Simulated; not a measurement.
## SiGeH2 (chair-type functionalised monolayer): the gap up the ladder of methods

Aim: the gap of SiGeH2 (chair-type functionalised monolayer) at several levels of theory on one structure, with the time that each takes.

Calculated with an electronic-structure code; density functionals, hybrids and G0W0, plane waves, PAW.

## 1. Set-up

The cell holds 4 atoms: 1 Si, 1 Ge and 2 H. Its edges and angles: a = 3.973 Å, b = 3.973 Å, c = 30.700 Å, α = 90.0°, β = 90.0°, γ = 120.0°. Vacuum lies along c.

The structure was relaxed with PBE. The runs that relaxed it are not among those shown. The Coulomb interaction is cut off across the vacuum.

The logs state that the PAW files were generated under PBE.

## 2. PBE on the 6×6×1 mesh

Levels along a band path and on the mesh show where this functional puts the band edges.

This step: DFT, PBE, plane waves, PAW; PAW set soft_1.

input.yaml reads:

```yaml
crystal:
  lattice:
    - [3.9728191049, 0.0, 0.0]
    - [-1.9864095525, 3.4405622695, 0.0]
    - [0.0, 0.0, 30.7]
  atoms:
    - { symbol: Si, position: [0.3333333333, 0.6666666667, 0.5125844937] }
    - { symbol: Ge, position: [0.6666666667, 0.3333333333, 0.4890252892] }
    - { symbol: H, position: [0.3333333333, 0.6666666667, 0.5614593608] }
    - { symbol: H, position: [0.6666666667, 0.3333333333, 0.4385406392] }
  periodic: [true, true, false]
kpoints:
  mp_grid: { grid: [6, 6, 1] }
  band_path:
    path:
      - [0, 0, 0]
      - [0.5, 0, 0]
      - [0.3333333333333, 0.3333333333333, 0]
      - [0, 0, 0]
    npoints: 10
hamiltonian:
  xc: pbe
  pseudopotentials: { kind: paw, paw: { folder: soft_1 } }
scf:
  occupations: { method: fermi_dirac, width: 0.02 }
  n_extra_bands: 5
output:
  eigenvalues: true
  write_density: true
  write_potential: true
  elf: true
  volumetric_format: npy
```

Command:

```console
> dft run input.yaml --threads 4 --pin off --max-ram 17510MiB --backend cpu --events-out ev --progress --plain --runs-dir out
```

Numbers of over 12 decimals in the logs are rounded to 6 here.

The program printed:

```text
scf.n_extra_bands = 5 over 10 filled bands (N_el = 20.0): the run solves 15 bands
Engine: dft, x86_64-unknown-linux-gnu
Pseudopotentials: kind: paw
Pseudopotential: Si, paw, valence charge 4, recommended cutoff 420 eV (normal), soft_1/Si.paw
Pseudopotential: Ge, paw, valence charge 14, recommended cutoff 420 eV (normal), soft_1/Ge.paw
Pseudopotential: H, paw, valence charge 1, recommended cutoff 420 eV (normal), soft_1/H.paw
Functional definition: PBE
  parameter kappa = 0.804
  parameter beta = 0.066725
  exchange = pbe_x(kappa = kappa, mu = beta*pi^2/3)
  correlation = pbe_c(beta = beta)
Crystal: 4 atoms, lattice volume = 419.630 Å³
Basis set: ecut = 420 eV, 8251 PW (Γ)
Bands: 15, of which v1, the nominal top of the filled ones, is band 10 counted from 1 (9 counted from 0)
Symmetry: 6 space group operations
Space group: P3m1 (ITA 156), of the structure as read, at distance tolerance 7.5e-5 Å
k-points: 7 of 36 (time reversal used)
Non-local potential: Si, projectors of the file, l = 0: 2, l = 1: 2, l = 2: 1
Non-local potential: Ge, projectors of the file, l = 0: 2, l = 1: 2, l = 2: 3, l = 3: 1
Non-local potential: H, projectors of the file, l = 0: 2, l = 1: 1
PAW form: soft (Blöchl's): semilocal exchange-correlation on the pseudo side does not see the compensation charge
PAW one-centre angular grid: Si, 110 points (default); XC on 64 Gauss nodes
PAW one-centre angular grid: Ge, 590 points (default); XC on 64 Gauss nodes
PAW one-centre angular grid: H, 110 points (default); XC on 64 Gauss nodes
Initial density: superposition of atomic densities (neutral atoms: chi_scale 0, normalization atom)
Initial wavefunctions: pseudopotential atomic-orbital guess
Functional: x = pbe(κ = 0.804, μ = 0.219515), c = pbe(β = 0.066725)
SCF iter   1: F=—  HF=-4962.890571 eV  |F-HF|=—  |Δ(HF+E_count)|=         —  Δρ=2.40e-2  dr2=2.11e0  ethr=3.10e-3  ⟨swp⟩=11.6  Hψ=966  notcnv=0
preconditioner: auto → none  [insulator: Δε(μ)=1.937 eV  Ē_g=9.938 eV  σ=0.020 eV  W_gap=1.00  n_scr=16 (ndim 8)  ℏωp=5.7 eV  f_vac=0.780  D(μ)=0.00/eV (n_scr^D=0)  ε∞_Penn≈1.3]
SCF iter   2: F=—  HF=-4962.317121 eV  |F-HF|=—  |Δ(HF+E_count)|=   5.73e-1  Δρ=9.29e-3  dr2=3.07e-1  ethr=3.10e-3  ⟨swp⟩=3.1  Hψ=238  notcnv=0  defer=7
SCF iter   3: F=—  HF=-4962.257807 eV  |F-HF|=—  |Δ(HF+E_count)|=   5.93e-2  Δρ=1.87e-3  dr2=7.98e-2  ethr=1.53e-3  ⟨swp⟩=3.6  Hψ=212  notcnv=0  defer=7
SCF iter   4: F=—  HF=-4962.244722 eV  |F-HF|=—  |Δ(HF+E_count)|=   1.31e-2  Δρ=1.08e-3  dr2=1.44e-2  ethr=3.99e-4  ⟨swp⟩=4.0  Hψ=215  notcnv=0  defer=7
SCF iter   5: F=—  HF=-4962.242258 eV  |F-HF|=—  |Δ(HF+E_count)|=   2.46e-3  Δρ=4.45e-4  dr2=6.34e-4  ethr=7.18e-5  ⟨swp⟩=3.4  Hψ=195  notcnv=0  defer=7
SCF iter   6: F=—  HF=-4962.242288 eV  |F-HF|=—  |Δ(HF+E_count)|=   3.04e-5  Δρ=7.92e-5  dr2=1.44e-5  ethr=3.17e-6  ⟨swp⟩=3.1  Hψ=203  notcnv=0  defer=7
SCF iter   7: F=—  HF=-4962.242318 eV  |F-HF|=—  |Δ(HF+E_count)|=   2.97e-5  Δρ=2.20e-5  dr2=1.32e-6  ethr=7.22e-8  ⟨swp⟩=2.0  Hψ=172  notcnv=0  defer=7
SCF iter   8: F=-4962.242318 eV  HF=-4962.242318 eV  |F-HF|=1.31e-8  |Δ(HF+E_count)|=   4.69e-7  Δρ=4.27e-6  dr2=8.11e-8  ethr=5.00e-10  ⟨swp⟩=14.3  Hψ=705  notcnv=0
SCF 1 converged in 8 iterations: F = -4962.242318 eV  dr2 = 8.11e-8
[...]
NSCF: frozen V_eff on 31 k-points
WARN: The output density's exchange-correlation potential varies sharply where the density is thin. Do not read a vacuum level from v_tot or v_xc, or from such a field of the output density. On a cell that repeats whose density bears no net charge and no dipole along the vacuum's axis use v_es (v_loc + v_h of the components); under efield.dipole_correction with no amplitude use v_es + v_field, which holds any externa [...]
SCF converged after 8 iterations
Free energy (F): -4962.242318 eV
Harris-Foulkes:  -4962.242318 eV  (|F-HF|=1.31e-8)
Internal energy: -4962.242318 eV  (E = F + TS)
E sigma→0 (E₀):  -4962.242318 eV
Fermi energy:    -4.147831 eV
--- Per-component energies (eV) ---
  E_band       = -383.623453
  E_kinetic    = 158.703880
  E_local      = -20404.773512  (includes V_loc(G=0)·N_el)
  E_nonlocal   = 242.688756
  E_hartree    = 10025.386793
  E_xc         = -144.628222
  E_vxc        = -134.091266  (∫ρ·V_xc dr)
  E_paw        = -2527.399488  (= ΣΔE_a)
  E_vpaw       = -296.933706  (= ΣTr[D̂ρ^β])
  E_aug_tail   = -0.001864  (compensation charges beyond the density's cutoff)
  E_ewald      = 7687.781339
  E_smearing   = -0.000000  (= −TS)
  E_closure    = 0.000000  (closes the sum)
  Σ components = -4962.242318   (vs F -4962.242318, Δ=0.00e0)
--- Band table (eV; the first three rows and the last of 7) ---
  k-point 0: bands = [... 6 lower, -10.9944, -7.5102, -5.0521, -5.0521, -3.2574, -1.0955 (-1.0955°), -1.0178, -1.0178, ... 1 higher]
  k-point 1: bands = [... 6 lower, -10.9860, -7.5323, -6.8911, -5.5568, -2.3327, -0.9056 (-0.9055°), -0.6387 (-0.6387°), -0.0532, ... 1 higher]
  k-point 2: bands = [... 6 lower, -11.4157, -8.4338, -7.6215, -6.2499, -2.7956, -0.7461, -0.3492 (-0.3491°), 0.7241, ... 1 higher]
  k-point 6: bands = [... 6 lower, -12.5898, -8.3111, -8.0960, -7.9758, -0.8190, -0.4711, -0.1949, 1.6854, ... 1 higher]
  ° read free of the cell's end (the report's vacuum.weakly_bound_levels)
```

It took 1.5 s on 4 threads of AMD EPYC 9R45, shared host; peak memory 0.61 GiB.

This step gave:

| Property | Result |
| --- | --- |
| filled bands | 10 |
| gap | 1.795 eV |
| valence top at | Γ |
| conduction bottom at | Γ |
| least direct gap | 1.795 eV |
| cell height | 30.7 Å |
| thickness between outer atoms | 3.774 Å |
| ionisation potential (top face) | 5.035 eV |
| electron affinity (top face) | 3.240 eV |

Over mesh and path the gap is 1.795 eV, direct, at k = Γ. The program's warnings for this run: xc potential rough in thin density.

## 3. PBE+SOC on the 6×6×1 mesh

This run has two-component orbitals with spin-orbit coupling.

This step: DFT, PBE with spin-orbit coupling, plane waves, PAW; PAW set soft_1.

input.yaml, the sections that differ from step 2:

```yaml
hamiltonian:
  xc: pbe
  pseudopotentials: { kind: paw_fr, paw: { folder: soft_1 } }
scf:
  occupations: { method: fixed }
  n_extra_bands: 10
magnetization:
  noncollinear: true
  spin_orbit: true
output:
  eigenvalues: true
# crystal, kpoints: as in step 2
```

The program printed:

```text
[...]
non-collinear run that drives no moment, with spin-orbit: no starting moment large enough to seed its density (crystal.atoms[].spin), no starting occupations that ask for one, no magnetisation constraint and no magnetic field, so the semilocal B_xc is pinned to zero
Crystal: 4 atoms, lattice volume = 419.630 Å³
Basis set: ecut = 420 eV, 8251 PW (Γ)
Bands: 30, of which v1, the nominal top of the filled ones, is band 20 counted from 1 (19 counted from 0)
Symmetry: 6 space group operations + 6 with time reversal
[...]
k-points: 7 of 36 (time reversal used)
Projection manifold: j_resolved (fully-relativistic pseudo-atomic orbitals)
[...]
site 0: m = (+0.0000, +0.0000, +0.0000) μB, |m| = 0.0000 μB  (R = 0.62 Å)
  site 1: m = (+0.0000, +0.0000, +0.0000) μB, |m| = 0.0000 μB  (R = 0.64 Å)
  site 2: m = (+0.0000, +0.0000, +0.0000) μB, |m| = 0.0000 μB  (R = 0.62 Å)
  site 3: m = (+0.0000, +0.0000, +0.0000) μB, |m| = 0.0000 μB  (R = 0.64 Å)
Free energy (F): -4962.343537 eV
[...]
Internal energy: -4962.343537 eV  (E = F + TS)
E sigma→0 (E₀):  -4962.343537 eV
Fermi energy:    -4.997012 eV
[...]
--- Band table (eV; the first three rows and the last of 7) ---
  k-point 0: bands = [... 16 lower, -5.1093, -5.1093, -4.9970, -4.9970, -3.2570, -3.2570, -1.1037 (-1.1037°), -1.1037 (-1.1037°), ... 6 higher]
  k-point 1: bands = [... 16 lower, -6.9103, -6.8737, -5.5575, -5.5555, -2.3377, -2.3283, -0.9172 (-0.9171°), -0.8955 (-0.8955°), ... 6 higher]
  k-point 2: bands = [... 16 lower, -7.6288, -7.6161, -6.2502, -6.2495, -2.7969, -2.7938, -0.7486, -0.7439, ... 6 higher]
  k-point 6: bands = [... 16 lower, -8.1139, -8.0838, -7.9732, -7.9679, -0.8293, -0.8089, -0.4725, -0.4694, ... 6 higher]
  ° read free of the cell's end (the report's vacuum.weakly_bound_levels)
[key lines of the parts left out:]
SCF converged after 8 iterations
Magnetization: |M| = 0.0000 μB,  M = (+0.0000, +0.0000, +0.0000) μB
```

Wall time 7.2 s (4 threads); peak memory 1.3 GiB.

This step gave:

| Quantity | Value |
| --- | --- |
| filled bands | 20 |
| gap | 1.740 eV |
| valence top at | Γ |
| conduction bottom at | Γ |
| least direct gap | 1.740 eV |
| cell height | 30.7 Å |
| thickness between outer atoms | 3.774 Å |
| ionisation potential (top face) | 4.980 eV |
| electron affinity (top face) | 3.240 eV |

Over mesh and path the gap is 1.740 eV, direct, at k = Γ. PBE+SOC against PBE: 1.740 − 1.795 = −0.055 eV, with the same mesh, set of files (read in its fully relativistic form for the spin-orbit run) and cutoff, and both edges at the same k points.

## 4. HSE06 on the 3×3×1 mesh

HSE06 mixes in a quarter of exact exchange at short range.

This step: DFT, HSE06, plane waves, PAW; PAW set soft_1.

input.yaml, the sections that differ from step 3:

```yaml
kpoints:
  mp_grid: { grid: [3, 3, 1] }
  band_path:
    path: [[0.0, 0.0, 0.0], [0.5, 0.0, 0.0], [0.3333333333, 0.3333333333, 0.0]]
    npoints: 1
hamiltonian:
  xc: hse06
  pseudopotentials: { kind: paw, paw: { folder: soft_1 } }
scf:
  occupations: { method: fixed }
  n_extra_bands: 5
  convergence: { dr2_threshold: 1.0e-10 }
# crystal, output: as in step 3
# magnetization: removed
```

The program printed:

```text
[...]
davidson cushion auto → on  (no smearing: the cushion is to keep the highest requested band from converging to the state above it; pin scf.eigensolver.cushion to override)
Crystal: 4 atoms, lattice volume = 419.630 Å³
Basis set: ecut = 420 eV, 8251 PW (Γ)
Bands: 15, of which v1, the nominal top of the filled ones, is band 10 counted from 1 (9 counted from 0)
Symmetry: 6 space group operations
[...]
k-points: 3 of 9 (time reversal used)
[...]
Internal energy: -4963.393992 eV  (E = F + TS)
E sigma→0 (E₀):  -4963.393992 eV
Fermi energy:    -5.474808 eV
[...]
--- Band table (eV) ---
  k-point 0: bands = [... 6 lower, -12.0295, -8.2346, -5.4748, -5.4748, -2.7955, -0.7960, -0.5174, -0.5174, ... 1 higher]
  k-point 1: bands = [... 6 lower, -12.4608, -9.1488, -8.3515, -6.7593, -2.4017, -0.3538, 0.1331, 0.9115, ... 1 higher]
  k-point 2: bands = [... 6 lower, -13.7923, -8.9416, -8.8644, -8.7121, -0.4276, 0.0407, 0.2812, 2.4058, ... 1 higher]
  the weakly bound empty levels are not read free of the cell's end (exact_exchange)
[key lines of the parts left out:]
Free energy (F): -4963.393992 eV
```

The job ended after 7.1 s (4 threads; peak memory 1 GiB).

Numbers from this step:

| Item | Value |
| --- | --- |
| gap | 2.679 eV |
| valence top at | Γ |
| conduction bottom at | Γ |
| least direct gap | 2.679 eV |
| ionisation potential (top face) | 5.453 eV |
| electron affinity (top face) | 2.774 eV |
| exact-exchange fraction | 0.25 |

Over mesh and listed points the gap is 2.679 eV, direct, at k = Γ. HSE06 against PBE: 2.679 − 1.795 = +0.884 eV. The runs also differ in mesh (6×6×1 and 3×3×1), so how much of this comes from the functional alone is not known.

## 5. PBE0 on the 3×3×1 mesh

PBE0 mixes in a quarter of exact exchange at all distances.

This step: DFT, PBE0, plane waves, PAW; PAW set soft_1.

input.yaml, as its differences from that of step 4:

```diff
@@ -17,3 +17,3 @@
 hamiltonian:
-  xc: hse06
+  xc: pbe0
   pseudopotentials: { kind: paw, paw: { folder: soft_1 } }
@@ -22,3 +22,2 @@
   n_extra_bands: 5
-  convergence: { dr2_threshold: 1.0e-10 }
 output:
```

The program printed:

```text
[...]
Crystal: 4 atoms, lattice volume = 419.630 Å³
Basis set: ecut = 420 eV, 8251 PW (Γ)
Bands: 15, of which v1, the nominal top of the filled ones, is band 10 counted from 1 (9 counted from 0)
Symmetry: 6 space group operations
[...]
k-points: 3 of 9 (time reversal used)
[...]
Internal energy: -4963.587717 eV  (E = F + TS)
E sigma→0 (E₀):  -4963.587717 eV
Fermi energy:    -5.843764 eV
[...]
--- Band table (eV) ---
  k-point 0: bands = [... 6 lower, -12.4558, -8.6263, -5.8438, -5.8438, -2.4406, -0.5154, -0.1488, -0.1488, ... 1 higher]
  k-point 1: bands = [... 6 lower, -12.8843, -9.5505, -8.7438, -7.1396, -2.0472, -0.0007, 0.4895, 1.1612, ... 1 higher]
  k-point 2: bands = [... 6 lower, -14.2227, -9.3355, -9.2641, -9.1085, -0.0647, 0.4104, 0.6524, 2.7597, ... 1 higher]
  the weakly bound empty levels are not read free of the cell's end (exact_exchange)
[key lines of the parts left out:]
Free energy (F): -4963.587717 eV
```

The job ended after 7 s (4 threads; peak memory 1 GiB).

This step gave:

```yaml
gap: 3.403 eV
valence_top_at: Γ
conduction_bottom_at: Γ
least_direct_gap: 3.403 eV
ionisation_potential_top_face: 5.822 eV
electron_affinity_top_face: 2.419 eV
exact_exchange_fraction: 0.25
```

Over mesh and listed points the gap is 3.403 eV, direct, at k = Γ. PBE0 against HSE06: 3.403 − 2.679 = +0.724 eV, with the same mesh, files and cutoff, and both edges at the same k points.

## 6. G0W0@PBE, 6×6×1 mesh, 813 empty bands, screening to 90 eV, PAW set soft_1 files

G0W0 replaces the xc potential by a self-energy built once from the orbitals of the start. Levels are corrected in the window of bands that the input names, at points of the mesh.

This step: G0W0 on PBE, plane waves, PAW; PAW set soft_1.

input.yaml, as its differences from that of step 5:

```diff
@@ -12,8 +12,5 @@
 kpoints:
-  mp_grid: { grid: [3, 3, 1] }
-  band_path:
-    path: [[0.0, 0.0, 0.0], [0.5, 0.0, 0.0], [0.3333333333, 0.3333333333, 0.0]]
-    npoints: 1
+  mp_grid: { grid: [6, 6, 1] }
 hamiltonian:
-  xc: pbe0
+  xc: pbe
   pseudopotentials: { kind: paw, paw: { folder: soft_1 } }
@@ -21,4 +18,8 @@
   occupations: { method: fixed }
-  n_extra_bands: 5
-output:
-  eigenvalues: true
+  convergence: { dr2_threshold: 1.0e-10 }
+gw:
+  n_empty_bands: 813
+  ecut_chi: 90.0
+  qp_bands: [v2, c2]
+  qp_kpoints: band_edges
+  screening: { model: contour_deformation }
```

The program printed:

```text
[...]
Crystal: 4 atoms, lattice volume = 419.630 Å³
Basis set: ecut = 420 eV, 8251 PW (Γ)
Bands: 14, of which v1, the nominal top of the filled ones, is band 10 counted from 1 (9 counted from 0)
Symmetry: 6 space group operations
[...]
k-points: 7 of 36 (time reversal used)
[...]
1    12     -0.9057    -4.4556    -3.0338    -8.0541  0.7650    -0.3275    -0.3411  root
[...]
4     9     -7.6373   -16.0452     2.4736   -12.4143  0.7080    -8.8765    -8.7946  root
     4    10     -6.6040   -14.4900     1.3290   -12.3281  0.7170    -7.4716    -7.4369  root
     4    11     -1.1861    -6.0695    -3.5698   -10.1954  0.7418    -0.6160    -0.6299  root
     4    12     -1.0833    -6.5737    -3.6981   -10.8162  0.7303    -0.5254    -0.5388  root
[key lines of the parts left out:]
SCF converged after 11 iterations
Free energy (F): -4962.242318 eV
Fermi energy:    -5.052455 eV
```

Run time: 3.6 min. Hardware: 4 threads; peak memory 11 GiB.

Numbers from this step:

```yaml
bands_summed: 823
plane_waves_in_the_screening_matrix: 785
g0w0_gap_over_the_corrected_points: 3.147 eV
k_of_the_valence_top: 0, 0, 0
k_of_the_conduction_bottom: 0, 0, 0
starting_gap_on_the_mesh: 1.795 eV
z_at_the_valence_top: 0.7332
z_at_the_conduction_bottom: 0.7419
least_direct_g0w0_gap_over_the_corrected_points: 3.147 eV
```

Over 5 of 7 irreducible mesh points the G0W0 gap is 3.147 eV, direct, at k = Γ. The PBE gap of this run on the mesh is 1.795 eV. The two states that bound the G0W0 gap lie that far apart at the start, so the correction of the gap is 3.147 − 1.795 = +1.352 eV.

(Continued in part 2 of 2.)

[Paths, hosts, dates, memory and timing lines, banners, echoed tables and standing remarks are left out of the program output.]

[Logs are printed without paths, hosts, clocks, repeated set-up lines and the standing remarks that a program may print on its own settings, such as how far it seeks lower states.]

[Runs of the session that timed out or met a known fault of the program may be left out.]

[Cells called generated may have been cut or substituted from an entry of the Crystallography Open Database or the Materials Project.]

[Hosts, paths, dates, database ids (printed as entryN), source tags and the programs' standing remarks are cut or masked in the printed files.]
